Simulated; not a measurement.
# Simulated STM of Au(110)-(1x2)-Sn, hollow site, part 3 of 3

What would an STM show on Au(110)-(1x2)-Sn, hollow site at several biases?

Plane-wave DFT, PBE, built-in PAW (the session's first sound run).

So far, work function, upper face (eV): step 2 (relaxing the slab) 4.30.

## 3. Images and spectra (continued)

Level of this step: plane-wave DFT, PBE, built-in PAW; Tersoff-Hamann images.

Band density in the ca plane at fractional y = 0.500, with atoms of Au and Sn within 0.2 Å of it.

Ten steps, logarithmic in the rise over the least value, from '0' (0.00 Å⁻³) to '9' (0.58 Å⁻³), each cell a mean:
```
23333221122222222223333221100000000000000000
22333222222222222333332211000000000000000000
12222355543222344543322110000000000000000000
11223588874222577764321100000000000000000000
11123589985223578874321100000000000000000000
01122589974222579864321100000000000000000000
11223589985223588874321100000000000000000000
12223466664222456653322110000000000000000000
22333233332222233333322211000000000000000000
23333222222222222223333221000000000000000000
23333221122222221223333221110000000000000000
23333221122222221223333332211000000000000000
22333222322222222222333344332100000000000000
12222345543223445432334445543210000000000000
11223578874234777742333344554210000000000000
11123589985235888742333333554310000000000000
01123589974235798742333332554310000000000000
11223589985235888742333334554310000000000000
12222466664224566532334445543210000000000000
22333233432222333322333444432100000000000000
23333222222222222222333333321100000000000000
23333221122222221223333322110000000000000000
```
Columns run along c (16.0 Å, from fractional 0.30 to 0.97 of the cell), rows up along a (8.2 Å). Atoms in or near the plane, at fractional coordinates: Au at (0.41, 0.25), Au at (0.41, 0.75), Au at (0.54, 0.25), Au at (0.55, 0.75), Sn at (0.67, 0.25).

By hand: a state at energy E under a flat barrier decays with κ = 0.512 √(barrier in eV) Å⁻¹. For the window at +0.3 V the mean barrier is 4.30 − (+0.15) = 4.15 eV, so κ = 1.04 Å⁻¹ for states at the zone centre; the fit gives 1.11 Å⁻¹. It is larger, as for states with momentum along the surface, which decay faster.

Over the biases and setpoints the corrugation runs from 1.3 to 1.7 Å.

## 4. Another functional: hamiltonian.xc = "lda"

This step: plane-wave DFT, LDA, built-in PAW; Tersoff-Hamann images, but for the change named below.

The geometry is kept and the functional is LDA; other changes against the main runs: but for the change named below files.

The input, input.yaml:

```yaml
crystal:
  lattice:
    - [8.16, 0.0, 0.0]
    - [0.0, 2.8849956672, 0.0]
    - [0.0, 0.0, 24.0438045076]
  atoms:
    - { symbol: Au, position: [0.0, 0.0, 0.3535214237] }
    - { symbol: Au, position: [0.5, 0.0, 0.3535214237] }
    - { symbol: Au, position: [0.25, 0.5, 0.4135159987] }
    - { symbol: Au, position: [0.75, 0.5, 0.4135159987] }
    - { symbol: Au, position: [-0.0083401118, 0.0, 0.4786903307] }
    - { symbol: Au, position: [0.5083401118, 0.0, 0.4786903307] }
    - { symbol: Au, position: [0.25, 0.5, 0.5364227404] }
    - { symbol: Au, position: [0.75, 0.5, 0.5479529614] }
    - { symbol: Au, position: [0.0016682432, 0.0, 0.6060249448] }
    - { symbol: Au, position: [0.4983317568, 0.0, 0.6060249448] }
    - { symbol: Sn, position: [0.25, 0.5, 0.668507775] }
kpoints:
  mp_grid: { grid: [8, 20, 1] }
hamiltonian:
  xc: lda
scf:
  occupations: { method: fermi_dirac, width: 0.05 }
  convergence: { dr2_threshold: 1.0e-09 }
  n_extra_bands: 23
efield:
  axis: 3
  dipole_correction: true
  ramp_position: 0.97
  ramp_width: 0.06
output:
  band_densities: [{ e_range: [-1.0, 0] }, { e_range: [0, 1.0] }]
  write_potential: true
  write_density: true
  volumetric_format: npy
```

The run is started by

```console
$ dft run input.yaml --threads 4 --pin off --max-ram 12288MiB --backend cpu --events-out ev --progress --plain --runs-dir out
```

Numbers of over 12 decimals in the logs are rounded to 6 here.

What it wrote:

```text
[...]
Crystal: 11 atoms, lattice volume = 566.029 Å³
Basis set: ecut = 420 eV, 11083 PW (Γ)
Bands: 125, of which v1, the nominal top of the filled ones, is band 102 counted from 1 (101 counted from 0)
Symmetry: 4 space group operations
[...]
k-points: 55 of 160
[...]
SCF iter   1: F=—  HF=-134525.405252 eV  |F-HF|=—  |Δ(HF+E_count)|=         —  Δρ=5.16e-3  dr2=4.19e-1  ethr=1.77e-3  p=0.038 e·Å  D=1.23e-2 V/Å  ΔV_dip=-0.30 eV  dr2_dipole=1.21e-1  V_vac-E_F(+/−)=4.65/4.94 eV  ⟨swp⟩=7.4  Hψ=29259  notcnv=0  defer=458
[...]
SCF iter  10: F=-134525.370090 eV  HF=-134525.370090 eV  |F-HF|=3.78e-10  |Δ(HF+E_count)|=   2.62e-9  Δρ=1.61e-7  dr2=1.47e-10  ethr=1.00e-12  p=0.102 e·Å  D=3.25e-2 V/Å  ΔV_dip=-0.78 eV  dr2_dipole=7.07e-12  V_vac-E_F(+/−)=4.60/5.38 eV  ⟨swp⟩=16.2  Hψ=29240  notcnv=0
SCF 1 converged in 10 iterations: F = -134525.370090 eV  dr2 = 1.47e-10
[...]
SCF converged after 10 iterations
Free energy (F): -134525.370090 eV
[...]
Internal energy: -134525.343456 eV  (E = F + TS)
E sigma→0 (E₀):  -134525.356773 eV
Entropy (-TS):   -0.026633 eV (-2.421 meV/atom)
Fermi energy:    3.244952 eV
Dipole field:    D = 0.032498 V/Å  (p = 0.101655 e·Å, saw-weighted, corrected)
Work function:   Φ+ = 4.6022 eV   Φ− = 5.3836 eV
[...]
--- Band table (eV; the first three rows and the last of 55) ---
  k-point 0: bands = [... 98 lower, 1.5329, 1.5930, 1.6636, 1.6912, 1.7764, 1.9827, 2.7780, 3.4631, ... 19 higher]
  k-point 1: bands = [... 98 lower, 1.4193, 1.5424, 1.6621, 1.7279, 1.9214, 2.1979, 3.0153, 3.5343, ... 19 higher]
  k-point 2: bands = [... 98 lower, 1.4078, 1.5504, 1.7534, 1.8096, 2.2444, 2.6021, 3.4698, 3.7640, ... 19 higher]
  k-point 54: bands = [... 98 lower, 3.6154, 3.6459, 3.7251, 4.3290, 4.6107, 4.6804, 5.0515, 5.9412, ... 19 higher]
--- Band densities, each state counted as filled ---
  window                                       electrons  max residual (eV)  cut levels
  e_range: [-1, 0]                              3.650000             2.7e-6           0
  e_range: [0, 1]                               3.750000             4.8e-4           0
```

Elapsed: 2.9 min, on 4 threads of Arm Neoverse V1, shared host; peak memory 4.2 GiB; 11 min of CPU time.

This step gave:

```
energy at zero smearing        : -134525.3568 eV
work function, upper face      : 4.602 eV
work function, lower face      : 5.384 eV
dipole along the normal        : 0.1017 e·Å
decay constant at -1 V         : 1.249 Å⁻¹
decay constant at +1 V         : 1.106 Å⁻¹
step between the vacuum levels : -0.7814 eV
```

The work function comes to 4.60 eV, +0.30 eV from the first level.

## 5. Another functional: hamiltonian.xc = "r2scan"

This step: plane-wave DFT, r2SCAN, built-in PAW; Tersoff-Hamann images, but for the change named below.

The geometry is kept and the functional is r2SCAN; other changes against the main runs: but for the change named below files and cutoff 420 → 500.

input.yaml, as its differences from that of step 4:

```diff
@@ -20,3 +20,3 @@
 hamiltonian:
-  xc: lda
+  xc: r2scan
 scf:
```

What it wrote:

```text
[...]
Crystal: 11 atoms, lattice volume = 566.029 Å³
Basis set: ecut = 500 eV, 14373 PW (Γ), exchange–correlation on 240×96×720 points (64 copies of the dense FFT grid, shifted against one another)
Bands: 125, of which v1, the nominal top of the filled ones, is band 102 counted from 1 (101 counted from 0)
Symmetry: 4 space group operations
[...]
k-points: 55 of 160
[...]
SCF iter   1: F=—  HF=-137671.233249 eV  |F-HF|=—  |Δ(HF+E_count)|=         —  Δρ=8.39e-3  dr2=6.90e-1  dr2_τ=3.96e-2  ethr=1.77e-3  p=0.038 e·Å  D=1.23e-2 V/Å  ΔV_dip=-0.30 eV  dr2_dipole=1.32e-1  V_vac-E_F(+/−)=4.49/4.79 eV  ⟨swp⟩=7.1  Hψ=28583  notcnv=0  defer=447
[...]
SCF iter  12: F=-137671.184386 eV  HF=-137671.184386 eV  |F-HF|=7.57e-10  |Δ(HF+E_count)|=  5.53e-10  Δρ=1.67e-7  dr2=9.75e-10  dr2_τ=1.47e-11  ethr=1.00e-12  p=0.075 e·Å  D=2.40e-2 V/Å  ΔV_dip=-0.58 eV  dr2_dipole=3.04e-10  V_vac-E_F(+/−)=4.40/4.98 eV  ⟨swp⟩=4.9  Hψ=19962  notcnv=0
SCF 1 converged in 12 iterations: F = -137671.184386 eV  dr2 = 9.75e-10
[...]
SCF converged after 12 iterations
an eigenvalue changed by more than its tolerance at an iteration that met the thresholds in force, so the SCF went on 2 times, its first undamped step at iteration 11: the last check found none over its tolerance
Free energy (F): -137671.184386 eV
[...]
Internal energy: -137671.158849 eV  (E = F + TS)
E sigma→0 (E₀):  -137671.171617 eV
Entropy (-TS):   -0.025537 eV (-2.322 meV/atom)
Fermi energy:    3.540367 eV
Dipole field:    D = 0.024028 V/Å  (p = 0.075161 e·Å, saw-weighted, corrected)
Work function:   Φ+ = 4.4029 eV   Φ− = 4.9807 eV
[...]
--- Band table (eV; the first three rows and the last of 55) ---
  k-point 0: bands = [... 98 lower, 1.5424, 1.6154, 1.7219, 1.8192, 1.9238, 2.2127, 3.1616, 3.8036, ... 19 higher]
  k-point 1: bands = [... 98 lower, 1.4670, 1.5778, 1.7030, 1.8625, 2.0844, 2.4207, 3.3701, 3.8818, ... 19 higher]
  k-point 2: bands = [... 98 lower, 1.4355, 1.5879, 1.8342, 1.9497, 2.4219, 2.8317, 3.7941, 4.1364, ... 19 higher]
  k-point 54: bands = [... 98 lower, 3.9356, 3.9633, 4.0570, 4.6825, 4.9759, 5.0645, 5.4663, 6.3910, ... 19 higher]
--- Band densities, each state counted as filled ---
  window                                       electrons  max residual (eV)  cut levels
  e_range: [-1, 0]                              3.425000             1.7e-6           0
  e_range: [0, 1]                               3.537500             4.7e-4           0
```

Run time: 6.7 min. Hardware: 4 threads; peak memory 6 GiB.

Numbers from this step:

| Item | Value |
| --- | --- |
| energy at zero smearing | -137671.1716 eV |
| work function, upper face | 4.403 eV |
| work function, lower face | 4.981 eV |
| dipole along the normal | 0.07516 e·Å |
| decay constant at -1 V | 1.254 Å⁻¹ |
| step between the vacuum levels | -0.5777 eV |

The work function comes to 4.40 eV, +0.10 eV from the first level.

## 6. A changed input

This step: plane-wave DFT, PBE, built-in PAW; Tersoff-Hamann images.

A run with a changed input: it repeats the earlier run that gave the images with kpoints.mp_grid.grid from [8, 20, 1] to [2, 5, 1]; its output block differs too.

input.yaml, as its differences from that of step 5:

```diff
@@ -18,5 +18,5 @@
 kpoints:
-  mp_grid: { grid: [8, 20, 1] }
+  mp_grid: { grid: [2, 5, 1] }
 hamiltonian:
-  xc: r2scan
+  xc: pbe
 scf:
```

What it wrote:

```text
[...]
Crystal: 11 atoms, lattice volume = 566.029 Å³
Basis set: ecut = 420 eV, 11083 PW (Γ)
Bands: 125, of which v1, the nominal top of the filled ones, is band 102 counted from 1 (101 counted from 0)
Symmetry: 4 space group operations
[...]
k-points: 6 of 10
[...]
SCF iter   1: F=—  HF=-137515.646788 eV  |F-HF|=—  |Δ(HF+E_count)|=         —  Δρ=3.01e-3  dr2=2.92e-1  ethr=1.77e-3  p=0.038 e·Å  D=1.23e-2 V/Å  ΔV_dip=-0.30 eV  dr2_dipole=3.86e-2  V_vac-E_F(+/−)=4.47/4.76 eV  ⟨swp⟩=7.5  Hψ=3132  notcnv=0  defer=39
[...]
SCF iter  11: F=-137515.642932 eV  HF=-137515.642932 eV  |F-HF|=1.66e-9  |Δ(HF+E_count)|=   1.25e-8  Δρ=3.15e-7  dr2=4.51e-10  ethr=1.00e-12  p=0.077 e·Å  D=2.46e-2 V/Å  ΔV_dip=-0.59 eV  dr2_dipole=6.09e-11  V_vac-E_F(+/−)=4.47/5.06 eV  ⟨swp⟩=17.2  Hψ=3220  notcnv=0
SCF 1 converged in 11 iterations: F = -137515.642932 eV  dr2 = 4.51e-10
[...]
SCF converged after 11 iterations
Free energy (F): -137515.642932 eV
[...]
Internal energy: -137515.614232 eV  (E = F + TS)
E sigma→0 (E₀):  -137515.628582 eV
Entropy (-TS):   -0.028700 eV (-2.609 meV/atom)
Fermi energy:    3.471688 eV
Dipole field:    D = 0.024599 V/Å  (p = 0.076948 e·Å, saw-weighted, corrected)
Work function:   Φ+ = 4.4722 eV   Φ− = 5.0637 eV
[...]
--- Band table (eV; the first three rows and the last of 6) ---
  k-point 0: bands = [... 98 lower, 1.8908, 1.9597, 2.0344, 2.0581, 2.1671, 2.3842, 3.2147, 3.8776, ... 19 higher]
  k-point 1: bands = [... 98 lower, 2.0064, 2.1553, 2.4993, 2.5822, 3.3694, 3.8319, 4.6686, 5.1884, ... 19 higher]
  k-point 2: bands = [... 98 lower, 2.8575, 2.9296, 3.8422, 4.0955, 4.2511, 5.2740, 5.7658, 5.7869, ... 19 higher]
  k-point 5: bands = [... 98 lower, 3.0181, 3.1771, 3.4919, 4.4925, 5.0468, 5.9182, 6.3437, 6.3807, ... 19 higher]
--- Band densities, each state counted as filled ---
  window                                       electrons  max residual (eV)  cut levels
  e_range: [-1, 0]                              4.200000             2.2e-6           0
  e_range: [0, 1]                               3.000000             1.2e-4           0
```

It took 17 s on 4 threads; peak memory 1.7 GiB.

| quantity | this run | earlier run | difference |
| --- | --- | --- | --- |
| work function, upper face (eV) | 4.472 | 4.299 | 0.17 |
| work function, lower face (eV) | 5.064 | 4.971 | 0.092 |
| dipole along the normal (e·Å) | 0.07695 | 0.08750 | -0.011 |
| decay constant at -1 V (Å⁻¹) | 1.205 | 1.205 | -5.1e-4 |
| decay constant at +1 V (Å⁻¹) | 1.066 | 1.056 | 0.0096 |

What moves beyond 0.01 in its unit (for the dipole 0.5 % and 5e-5 e·Å): dipole along the normal (-0.0105 e·Å), work function, upper face (+0.174 eV) and work function, lower face (+0.0925 eV).

The change shows in the results, which are not taken further.

## 7. Varying the input

Another changed input: it repeats the earlier run that gave the images with scf.occupations.width from 0.05 removed, scf.occupations.method from fermi_dirac to tetrahedron, total_charge to 1, scf.eigensolver.kind to davidson and basis.precision to f64; its output block differs too.

input.yaml, as its differences from that of step 6:

```diff
@@ -18,3 +18,3 @@
 kpoints:
-  mp_grid: { grid: [2, 5, 1] }
+  mp_grid: { grid: [8, 20, 1] }
 hamiltonian:
@@ -22,5 +22,6 @@
 scf:
-  occupations: { method: fermi_dirac, width: 0.05 }
+  occupations: { method: tetrahedron }
   convergence: { dr2_threshold: 1.0e-09 }
   n_extra_bands: 23
+  eigensolver: { kind: davidson }
 efield:
@@ -35 +36,4 @@
   volumetric_format: npy
+total_charge: 1
+basis:
+  precision: f64
```

What it wrote:

```text
Error: efield: with total_charge ≠ 0 without external_charges — the saw-weighted dipole of a charged cell depends on the ramp position (the isolated-slab reference a dipole correction restores does not exist for a charged slab), so the field energy is ill-defined under the jellium convention; neutralise the cell or drop the efield: block, which crystal.periodic lets a charged slab do
```

Elapsed: 0.02 s, on 4 threads; peak memory 0.032 GiB.

The program refused the input before any cycle.

The program's message: “Error: efield: with total_charge ≠ 0 without external_charges — the saw-weighted dipole of a charged cell depends on the ramp position (the isolated-slab reference a dipole correction restores does no …”

## 8. Results

- work function: 4.30 eV
- filled states, sample bias -0.3 V, setpoint the mean density at 5 Å: corrugation 1.3 Å, highest over Sn
- filled states, sample bias -1 V, setpoint the mean density at 5 Å: corrugation 1.4 Å, highest over Sn
- filled states, sample bias -2 V, setpoint the mean density at 5 Å: corrugation 1.4 Å, highest over Sn
- empty states, sample bias +0.3 V, setpoint the mean density at 5 Å: corrugation 1.5 Å, highest over Sn
- empty states, sample bias +1 V, setpoint the mean density at 5 Å: corrugation 1.7 Å, highest over Sn
- empty states, sample bias +2 V, setpoint the mean density at 5 Å: corrugation 1.5 Å, highest over Sn

What this shows: The bright spots lie over Sn in the filled states and over Sn in the empty states, with corrugations from 1.3 to 1.7 Å. Between 3 and 5 Å the density falls as exp(−2κz) with κ from 0.99 to 1.23 Å⁻¹, so the current drops by a factor of 7.2 to 12 per ångström. The Tersoff-Hamann model takes an s-wave tip and leaves out forces between tip and sample. The in-plane cell was held at the value typed in, not relaxed. Spin-orbit coupling is left out, which matters for the bands of elements this heavy.

[Logs are printed without paths, hosts, clocks, repeated set-up lines and the standing remarks that a program may print on its own settings, such as how far it seeks lower states.]

[Hosts, paths, dates, database ids (printed as entryN), source tags and the programs' standing remarks are cut or masked in the printed files.]
